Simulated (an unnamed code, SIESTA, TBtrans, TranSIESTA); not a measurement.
# 2 layers of Ta in Al(111), on the host's in-plane sites: electron transport, part 2 of 4

A study of how the conductance of 2 layers of Ta in Al(111), on the host's in-plane sites changes with the level of theory. The current runs along the third cell vector; the first and last atoms are layers of the leads.

SIESTA 5.4.2, TranSIESTA 5.4.2, TBtrans 5.4.2 and the unnamed code; PBE, numerical atomic orbitals (DZP), PseudoDojo norm-conserving files converted to PSML; other levels are named step by step (the session's first sound run).

So far. Step 2 (The electrode): SIESTA lists orbital radii in bohr. The longest on the lead's atoms, 7.97 bohr, is 4.22 Å, so two such orbitals overlap up to 8.43 Å; the nearest atoms of layers two apart are 9.47 Å apart. The projectors of the pseudopotentials let the Hamiltonian reach a little farther than the overlap. Step 3 (Self-consistent junction, 0 V, case PBE, DZP): The open region is not held to a fixed charge; it ends 8.9e-4 electron over neutrality, which is small.

## 4. T(E) at 0 V, case PBE, DZP

This step: PBE, numerical atomic orbitals (DZP), PseudoDojo norm-conserving files converted to PSML; open system by non-equilibrium Green functions (TBtrans 5.4.2).

With the Hamiltonian fixed, the transmission follows on an energy grid along the real axis; no further self-consistency is needed.

The input, TBT.fdf:

```
TS.Voltage 0 eV
%block TBT.k
  18 0 0 0.0
  0 18 0 0.0
  0 0 1 0.0
%endblock TBT.k
%block TBT.Contour.line
  from -1.02 eV to 1.02 eV
  delta 0.04 eV
  method mid-rule
%endblock TBT.Contour.line
TBT.T.Bulk true
TBT.DOS.Gf true
TBT.T.Eig 0
TBT.Elecs.Eta 0.0001 eV
%include DEV.fdf
```

Started as:

```bash
$ OMP_NUM_THREADS=1 mpirun -n 4 tbtrans TBT.fdf > dzp.tbt0.out
```

Numbers of over 12 decimals in the logs are rounded to 6 here.

The program printed:

```text
[set-up: chosen lines alone; mixer, timer, moment and ruler lines and repeats of a warning are left out throughout]
                           *  WELCOME TO TBtrans  *
reinit: Reading from file TBT.fdf
reinit: System Label: DEV
tbt: Number of transport k-points = 164
tbt: Electronic temperature (reference)             =  300.0000 K
tbt: No applied bias
tbt:           >> Electrodes <<
tbt: >> Left
tbt:   Chemical shift                               =    0.000000 eV
tbt:   Electronic temperature                       =  300.000000 K
tbt:   Electrode self-energy imaginary Eta          =  0.1000E-03 eV
tbt: >> Right
tbt:   Chemical shift                               =    0.000000 eV
tbt:   Electronic temperature                       =  300.000000 K
tbt:   Electrode self-energy imaginary Eta          =  0.1000E-03 eV
ts:              >> TBtrans contour <<
 Left principal cell is extending out with 384 elements:
    Atom 3 connects with atom 1
    Orbital 37 connects with orbital 11
    Hamiltonian value: |H(37,6368)|@R=2 =  0.108E-06 eV
    Overlap          :  S(37,6368)|@R=2 =   0.00
 Right principal cell is extending out with 384 elements:
    Atom 1 connects with atom 3
    Orbital 11 connects with orbital 37
    Hamiltonian value: |H(11,9826)|@R=-2 =  0.108E-06 eV
    Overlap          :  S(11,9826)|@R=-2 =   0.00
Region (9): [A]-device
  [ 4 -- 12 ]
  [ 1 -- 3 ]
  [ 4 -- 6 ]
  [ 13 -- 15 ]
  [ 9 -- 12 ]
Region (4): [TRI] device region
tbt: Estimated file size of DEV.TBT.nc: 6.711 MB
[...]
Currents (ensure entire Fermi function window):
Left -> Right, V [V] / I [A]:  0.00000     V /  0.00000     A
Left -> Right, V [V] / P [W]:  0.00000     V /  0.00000     W
```

This step gave:

| Property | Result |
| --- | --- |
| transmission at the Fermi level | 0.5917 |
| open channels of the lead | 1.299 |
| conductance | 0.5921 G₀ |
| conductance per area | 6.49e14 S/m² |

One spin. Table of transmission by energy, zero at the Fermi level:

| energy (eV) | transmission |
| --- | --- |
| -1.000 | 0.662 |
| -0.920 | 0.587 |
| -0.800 | 0.536 |
| -0.720 | 0.565 |
| -0.680 | 0.571 |
| -0.600 | 0.542 |
| -0.520 | 0.548 |
| -0.440 | 0.548 |
| -0.320 | 0.573 |
| -0.240 | 0.595 |
| -0.160 | 0.619 |
| -0.080 | 0.620 |
| -0.040 | 0.597 |
| 0.000 | 0.592 |
| 0.040 | 0.577 |
| 0.160 | 0.627 |
| 0.240 | 0.659 |
| 0.320 | 0.624 |
| 0.440 | 0.571 |
| 0.520 | 0.541 |
| 0.600 | 0.565 |
| 0.720 | 0.503 |
| 0.800 | 0.477 |
| 0.920 | 0.465 |
| 1.000 | 0.446 |

At the mean Fermi level; k in fractions of b1, b2. Transmission by k, the first 40 of 164 rows:

```
      k1         k2    weight        t
 -0.4444   4.23e-17  0.006173   0.3598
 -0.3889   6.64e-17  0.006173   0.7958
 -0.3333   4.05e-17  0.006173   0.1257
 -0.2778   2.93e-17  0.006173   0.6147
 -0.2222   2.11e-17  0.006173   0.9735
 -0.1667   2.03e-17  0.006173   0.5009
 -0.1111   1.06e-17  0.006173  0.05092
-0.05556   5.28e-18  0.006173  0.03439
       0          0  0.003086  0.03512
     0.5  -4.75e-17  0.003086    1.326
 -0.4444    0.05556  0.006173    1.268
 -0.3889    0.05556  0.006173   0.9829
 -0.3333    0.05556  0.006173   0.4119
 -0.2778    0.05556  0.006173   0.9898
 -0.2222    0.05556  0.006173   0.9953
 -0.1667    0.05556  0.006173   0.7989
 -0.1111    0.05556  0.006173   0.7127
-0.05556    0.05556  0.006173  0.04206
       0    0.05556  0.006173  0.03439
 0.05556    0.05556  0.006173  0.03439
  0.1111    0.05556  0.006173  0.04206
  0.1667    0.05556  0.006173   0.7125
  0.2222    0.05556  0.006173   0.7989
  0.2778    0.05556  0.006173   0.9953
  0.3333    0.05556  0.006173   0.9896
  0.3889    0.05556  0.006173   0.4119
  0.4444    0.05556  0.006173   0.9829
     0.5    0.05556  0.006173    1.268
 -0.4444     0.1111  0.006173     1.31
 -0.3889     0.1111  0.006173   0.3133
 -0.3333     0.1111  0.006173   0.7109
 -0.2778     0.1111  0.006173   0.2999
 -0.2222     0.1111  0.006173   0.9912
 -0.1667     0.1111  0.006173   0.2273
 -0.1111     0.1111  0.006173   0.1053
-0.05556     0.1111  0.006173   0.7125
       0     0.1111  0.006173  0.05092
 0.05556     0.1111  0.006173  0.04206
  0.1111     0.1111  0.006173  0.05092
  0.1667     0.1111  0.006173   0.7126
```

Mulliken DOS an atom, one spin over height of the atomic layer and energy from the Fermi level.

Ten even steps from '0' (0.14 states/eV) to '9' (0.93 states/eV), each cell a mean:
```
100110011
000220011
000110000
000220000
000330000
000220000
000440000
000440000
000550000
000550000
000440000
000550000
010660110
000550000
000440000
000550000
000660000
011551110
001661000
000440000
000550000
000990000
```
Columns: height of the atomic layer (Å) from 8.16 to 27.3 (not evenly spaced); rows upwards: energy from the Fermi level (eV) from -1 to 1.

One spin. Open channels of the lead against energy, zero at the Fermi level:

energy (eV), open channels of the lead and a bar from the least value:
```
   -1.000       1.24 ###
   -0.960       1.21 
   -0.880       1.21 
   -0.840       1.24 ###
   -0.800       1.24 ###
   -0.720       1.28 ######
   -0.680       1.28 ######
   -0.640       1.24 ###
   -0.560       1.24 ###
   -0.520       1.24 ###
   -0.440       1.28 ######
   -0.400       1.28 ######
   -0.360       1.24 ###
   -0.280       1.32 #########
   -0.240       1.28 ######
   -0.200       1.26 ####
   -0.120       1.37 #############
   -0.080       1.37 #############
   -0.040       1.37 #############
    0.000       1.30 #######
    0.040       1.30 #######
    0.080       1.37 #############
    0.120       1.37 #############
    0.200       1.43 #################
    0.240       1.43 #################
    0.280       1.43 #################
    0.360       1.45 ###################
    0.400       1.45 ###################
    0.440       1.48 #####################
    0.520       1.48 #####################
    0.560       1.48 #####################
    0.640       1.48 #####################
    0.680       1.48 #####################
    0.720       1.45 ###################
    0.800       1.48 #####################
    0.840       1.52 ########################
    0.880       1.60 ##############################
    0.960       1.54 ##########################
    1.000       1.54 ##########################
```

One spin; device region. Table of density of states, device by energy, zero at the Fermi level; read off at these points:

energy (eV), density of states, device (states/eV) and a bar from the least value:
```
   -1.000       2.64 ##############
   -0.960       3.60 ##############################
   -0.880       2.32 #########
   -0.840       2.37 #########
   -0.800       2.25 ########
   -0.720       2.46 ###########
   -0.680       2.92 ##################
   -0.640       3.62 ##############################
   -0.560       2.44 ###########
   -0.520       2.66 ##############
   -0.440       2.47 ###########
   -0.400       2.32 #########
   -0.360       2.24 #######
   -0.280       2.63 ##############
   -0.240       2.86 ##################
   -0.200       2.35 #########
   -0.160       3.09 #####################
   -0.120       2.74 ################
   -0.080       2.35 #########
   -0.040       2.49 ############
    0.000       2.60 #############
    0.040       2.26 ########
    0.080       2.28 ########
    0.120       2.40 ##########
    0.200       2.41 ##########
    0.240       2.36 #########
    0.280       2.46 ###########
    0.360       2.33 #########
    0.400       2.78 ################
    0.440       2.03 ####
    0.520       1.94 ##
    0.560       2.14 ######
    0.640       2.04 ####
    0.680       1.89 ##
    0.720       1.79 
    0.800       1.79 
    0.840       1.84 #
    0.880       2.38 ##########
    0.960       2.00 ###
    1.000       1.97 ###
```

The conductance is 0.592 G0. By hand: With G0 = 2e²/h = 77.48 µS, G = 0.592 × 77.48 µS = 45.9 µS, a resistance of 21.8 kΩ a cell. Per area that is a resistance of 0.00154 Ω µm², or 0.855 fΩ m² once the contact resistance of the lead's 1.330 channels (thermal mean) is taken off.

## 5. The same cell by plane waves

This step: PBE, plane waves with PAW; transmission by layers (unnamed code).

Plane waves have no basis tied to the atoms, so this run checks the orbital bases from outside. It uses PAW potentials and a periodic cell whose end atoms stand for the leads. Level: PBE, plane waves with PAW; transmission by layers.

The input, input.yaml:

```yaml
crystal:
  lattice:
    - [2.856711396, 0.0, 0.0]
    - [1.428355698, 2.4739846402, 0.0]
    - [0.0, 0.0, 35.5003030665]
  atoms:
    - { symbol: Al, position: [0.0, 0.0, 0.032851763] }
    - { symbol: Al, position: [0.333333333, 0.333333333, 0.0985552891] }
    - { symbol: Al, position: [0.666666667, 0.666666667, 0.1642588151] }
    - { symbol: Al, position: [0.0, 0.0, 0.2299623412] }
    - { symbol: Al, position: [0.333333333, 0.333333333, 0.2956658673] }
    - { symbol: Al, position: [0.666666667, 0.666666667, 0.3613693933] }
    - { symbol: Ta, position: [0.0, 0.0, 0.4306846967] }
    - { symbol: Ta, position: [0.333333333, 0.333333333, 0.5036117773] }
    - { symbol: Al, position: [0.666666667, 0.666666667, 0.5729270806] }
    - { symbol: Al, position: [0.0, 0.0, 0.6386306067] }
    - { symbol: Al, position: [0.333333333, 0.333333333, 0.7043341327] }
    - { symbol: Al, position: [0.666666667, 0.666666667, 0.7700376588] }
    - { symbol: Al, position: [0.0, 0.0, 0.8357411849] }
    - { symbol: Al, position: [0.333333333, 0.333333333, 0.9014447109] }
    - { symbol: Al, position: [0.666666667, 0.666666667, 0.967148237] }
kpoints:
  mp_grid: { grid: [10, 10, 1] }
hamiltonian:
  xc: pbe
scf:
  occupations: { method: fermi_dirac, width: 0.05 }
output:
  transmission: { leads: [[0, 3]], e_range: [-1.0, 1.0], de: 0.04, kmesh: [18, 18] }
  write_potential: true
  write_density: true
  volumetric_format: npy
```

Started as:

```bash
$ dft run input.yaml --threads 4 --pin off --max-ram 7168MiB --backend cpu --events-out ev --progress --plain --runs-dir out
```

The program printed:

```text
Engine: dft, aarch64-unknown-linux-gnu
Pseudopotentials: kind: paw
Pseudopotential: Al, paw, valence charge 3, recommended cutoff 420 eV (normal), Al.paw
Pseudopotential: Ta, paw, valence charge 13, recommended cutoff 420 eV (normal), Ta.paw
Functional definition: PBE
  parameter kappa = 0.804
  parameter beta = 0.066725
  exchange = pbe_x(kappa = kappa, mu = beta*pi^2/3)
  correlation = pbe_c(beta = beta)
Crystal: 15 atoms, lattice volume = 250.897 Å³
Basis set: ecut = 420 eV, 4919 PW (Γ)
Bands: 48, of which v1, the nominal top of the filled ones, is band 33 counted from 1 (32 counted from 0)
Symmetry: 12 space group operations
Space group: P-3m1 (ITA 164), of the structure as read, at distance tolerance 6.3e-5 Å
k-points: 14 of 100
Non-local potential: Al, projectors of the file, l = 0: 2, l = 1: 2, l = 2: 1
Non-local potential: Ta, projectors of the file, l = 0: 3, l = 1: 2, l = 2: 2, l = 3: 1
PAW form: soft (Blöchl's): semilocal exchange-correlation on the pseudo side does not see the compensation charge
PAW one-centre angular grid: Al, 110 points (default); XC on 64 Gauss nodes
PAW one-centre angular grid: Ta, 590 points (default); XC on 64 Gauss nodes
Initial density: superposition of atomic densities (neutral atoms: chi_scale 0, normalization atom), corrected by the library's trained network
Initial wavefunctions: pseudopotential atomic-orbital guess
Functional: x = pbe(κ = 0.804, μ = 0.219515), c = pbe(β = 0.066725)
SCF iter   1: F=—  HF=-26851.990134 eV  |F-HF|=—  |Δ(HF+E_count)|=         —  Δρ=8.25e-3  dr2=2.53e1  ethr=1.77e-3  ⟨swp⟩=6.8  Hψ=3097  notcnv=0  defer=17
preconditioner: auto → Kerker (q_TF=auto, 2.178 Å⁻¹)  [metal: Δε(μ)=0.012 eV  Ē_g=6.448 eV  σ=0.050 eV  W_gap=0.06  n_scr=24 (ndim 8)  ℏωp=16.4 eV  f_vac=0.000  D(μ)=7.21/eV (n_scr^D=24)]
SCF iter   2: F=—  HF=-26851.863783 eV  |F-HF|=—  |Δ(HF+E_count)|=   1.26e-1  Δρ=4.13e-3  dr2=6.65e0  ethr=1.77e-3  ⟨swp⟩=1.0  Hψ=784  notcnv=0  defer=18
SCF iter   3: F=—  HF=-26851.822846 eV  |F-HF|=—  |Δ(HF+E_count)|=   4.09e-2  Δρ=1.05e-3  dr2=1.40e-1  ethr=1.77e-3  ⟨swp⟩=1.0  Hψ=597  notcnv=0  defer=18
SCF iter   4: F=—  HF=-26851.822400 eV  |F-HF|=—  |Δ(HF+E_count)|=   4.46e-4  Δρ=8.26e-4  dr2=2.16e-1  ethr=2.16e-4  ⟨swp⟩=1.9  Hψ=712  notcnv=0  defer=44
SCF iter   5: F=—  HF=-26851.821444 eV  |F-HF|=—  |Δ(HF+E_count)|=   9.56e-4  Δρ=3.38e-4  dr2=3.57e-2  ethr=2.16e-4  ⟨swp⟩=1.0  Hψ=650  notcnv=0  defer=48
SCF iter   6: F=—  HF=-26851.821254 eV  |F-HF|=—  |Δ(HF+E_count)|=   1.90e-4  Δρ=7.38e-5  dr2=1.58e-3  ethr=5.49e-5  ⟨swp⟩=1.0  Hψ=603  notcnv=0  defer=48
SCF iter   7: F=—  HF=-26851.821246 eV  |F-HF|=—  |Δ(HF+E_count)|=   8.14e-6  Δρ=8.23e-6  dr2=1.89e-5  ethr=2.43e-6  ⟨swp⟩=1.0  Hψ=617  notcnv=0  defer=51
SCF iter   8: F=—  HF=-26851.821282 eV  |F-HF|=—  |Δ(HF+E_count)|=   3.61e-5  Δρ=9.65e-7  dr2=5.36e-8  ethr=1.54e-10  ⟨swp⟩=12.6  Hψ=2921  notcnv=0
SCF iter   9: F=-26851.821282 eV  HF=-26851.821282 eV  |F-HF|=2.53e-9  |Δ(HF+E_count)|=   1.20e-9  Δρ=2.20e-7  dr2=2.59e-9  ethr=8.25e-11  ⟨swp⟩=1.0  Hψ=1370  notcnv=0
SCF 1 converged in 9 iterations: F = -26851.821282 eV  dr2 = 2.59e-9
  greatest PAW one-centre occupation: 0.999 electrons in one spin orbital (limit 2), on the Ta atom at site 7 (counted from 0), in its partial waves of l = 0
transmission: 174 of 1739 steps passed
transmission: 354 of 1739 steps passed
[...]
transmission: 1739 of 1739 steps passed
SCF converged after 9 iterations
Free energy (F): -26851.821282 eV
Harris-Foulkes:  -26851.821282 eV  (|F-HF|=2.53e-9)
Internal energy: -26851.750040 eV  (E = F + TS)
E sigma→0 (E₀):  -26851.785661 eV
Entropy (-TS):   -0.071243 eV (-4.750 meV/atom)
Fermi energy:    9.550505 eV
--- Per-component energies (eV) ---
  E_band       = -253.827977
  E_kinetic    = 1028.240154
  E_local      = -22430.573934  (includes V_loc(G=0)·N_el)
  E_nonlocal   = 163.492261
  E_hartree    = 11021.494146
  E_xc         = -953.424919
  E_vxc        = -784.530372  (∫ρ·V_xc dr)
  E_paw        = -22868.640079  (= ΣΔE_a)
  E_vpaw       = -273.434659  (= ΣTr[D̂ρ^β])
  E_aug_tail   = 0.000264  (compensation charges beyond the density's cutoff)
  E_ewald      = 7187.662067
  E_smearing   = -0.071243  (= −TS)
  E_closure    = 0.000000  (closes the sum)
  Σ components = -26851.821282   (vs F -26851.821282, Δ=0.00e0)
--- Band table (eV; the first three rows and the last of 14) ---
  k-point 0: bands = [... 29 lower, 10.3929, 10.3929, 10.6154, 10.6154, 10.7085, 11.7679, 13.1887, 13.3880, ... 11 higher]
  k-point 1: bands = [... 29 lower, 9.9580, 10.2459, 10.7674, 10.8356, 10.9729, 11.8470, 12.8723, 13.1322, ... 11 higher]
  k-point 2: bands = [... 29 lower, 9.5628, 10.1648, 11.1075, 11.6555, 11.7812, 11.9167, 12.5196, 12.7369, ... 11 higher]
  k-point 13: bands = [... 29 lower, 7.8462, 7.9515, 8.0084, 8.0885, 8.1018, 8.4892, 8.4893, 8.7719, ... 11 higher]
--- Transmission ---
  basis      : 61 plane waves across, 47 finite elements along
  points     : 37, standing for a mesh of 18 x 18
  energies   : 51 from -1.000000 to 1.000000 eV about the Fermi level, 0.040000 eV apart; the leads are filled to 0.000000 eV, and channels, transmission and decay are at 0.000000 eV
  crystal 0  : Al3, at the sites [0, 3], period 6.9975 Å, over 30.32 Å; its Hamiltonian steps by up to 13.5 meV
    offset         : up to 0.0000 Å between an atom of the period and one for which it stands
    channels       : 1.336420e0 a spin
    conductance    : none, the energies end too early or step too widely for 300 K: set another output.transmission.e_range or a lower de, or, where they end at an eighth of basis.ecutwfc, a higher one
    slowest decay  : 0.0891 /Å at (-0.3333, 0.3333)
  junction   : crystal 0 to crystal 0, 1.63 to 30.14 Å
    transmission   : 5.915981e-1 a spin
    conductance    : none, the energies end too early or step too widely for 300 K: set another output.transmission.e_range or a lower de, or, where they end at an eighth of basis.ecutwfc, a higher one
```

It took 28 s on 4 threads; peak memory 0.67 GiB.

The column dr2 measures how far the density is from self-consistency, as an energy; F and HF (Harris–Foulkes) agree once it is small.

This step gave:

```yaml
free_energy: -26851.8213 eV
transmission_at_the_fermi_level: 0.5916
```

One spin. Table of transmission by energy, zero at the Fermi level:

| energy (eV) | transmission |
| --- | --- |
| -1.000 | 0.671 |
| -0.920 | 0.628 |
| -0.880 | 0.580 |
| -0.800 | 0.543 |
| -0.720 | 0.568 |
| -0.640 | 0.540 |
| -0.600 | 0.539 |
| -0.520 | 0.546 |
| -0.440 | 0.541 |
| -0.360 | 0.563 |
| -0.320 | 0.573 |
| -0.240 | 0.594 |
| -0.160 | 0.613 |
| -0.120 | 0.607 |
| -0.080 | 0.623 |
| -0.040 | 0.601 |
| 0.000 | 0.592 |
| 0.040 | 0.584 |
| 0.120 | 0.608 |
| 0.160 | 0.623 |
| 0.240 | 0.670 |
| 0.320 | 0.640 |
| 0.360 | 0.624 |
| 0.440 | 0.575 |
| 0.520 | 0.527 |
| 0.600 | 0.565 |
| 0.640 | 0.527 |
| 0.720 | 0.480 |
| 0.800 | 0.465 |
| 0.880 | 0.462 |
| 0.920 | 0.471 |
| 1.000 | 0.438 |

One spin. The open channels of the lead by energy, zero at the Fermi level:

energy (eV), open channels of the lead and a bar from the least value:
```
   -1.000       1.24 ###
   -0.920       1.21 
   -0.880       1.21 
   -0.800       1.24 ###
   -0.720       1.28 ######
   -0.640       1.24 ###
   -0.600       1.24 ###
   -0.520       1.26 ####
   -0.440       1.24 ###
   -0.360       1.24 ###
   -0.320       1.32 #########
   -0.240       1.28 ######
   -0.160       1.34 ##########
   -0.120       1.37 #############
   -0.040       1.37 #############
    0.000       1.34 ##########
    0.040       1.30 #######
    0.120       1.37 #############
    0.160       1.43 #################
    0.240       1.43 #################
    0.320       1.45 ###################
    0.360       1.48 #####################
    0.440       1.48 #####################
    0.520       1.48 #####################
    0.600       1.48 #####################
    0.640       1.48 #####################
    0.720       1.48 #####################
    0.800       1.48 #####################
    0.880       1.60 ##############################
    0.920       1.60 ##############################
    1.000       1.54 ##########################
```

The transmission at the Fermi level is 0.592.

The transmission at the Fermi level comes to 0.592.

[end of part 2 of 4]

[Logs are printed without paths, hosts, clocks, repeated set-up lines and the standing remarks that a program may print on its own settings, such as how far it seeks lower states.]

[Hosts, paths, dates, database ids (printed as entryN), source tags and the programs' standing remarks are cut or masked in the printed files.]

[The hand estimate by Mott's formula is printed only where it lies within 25 % of the full integral.]
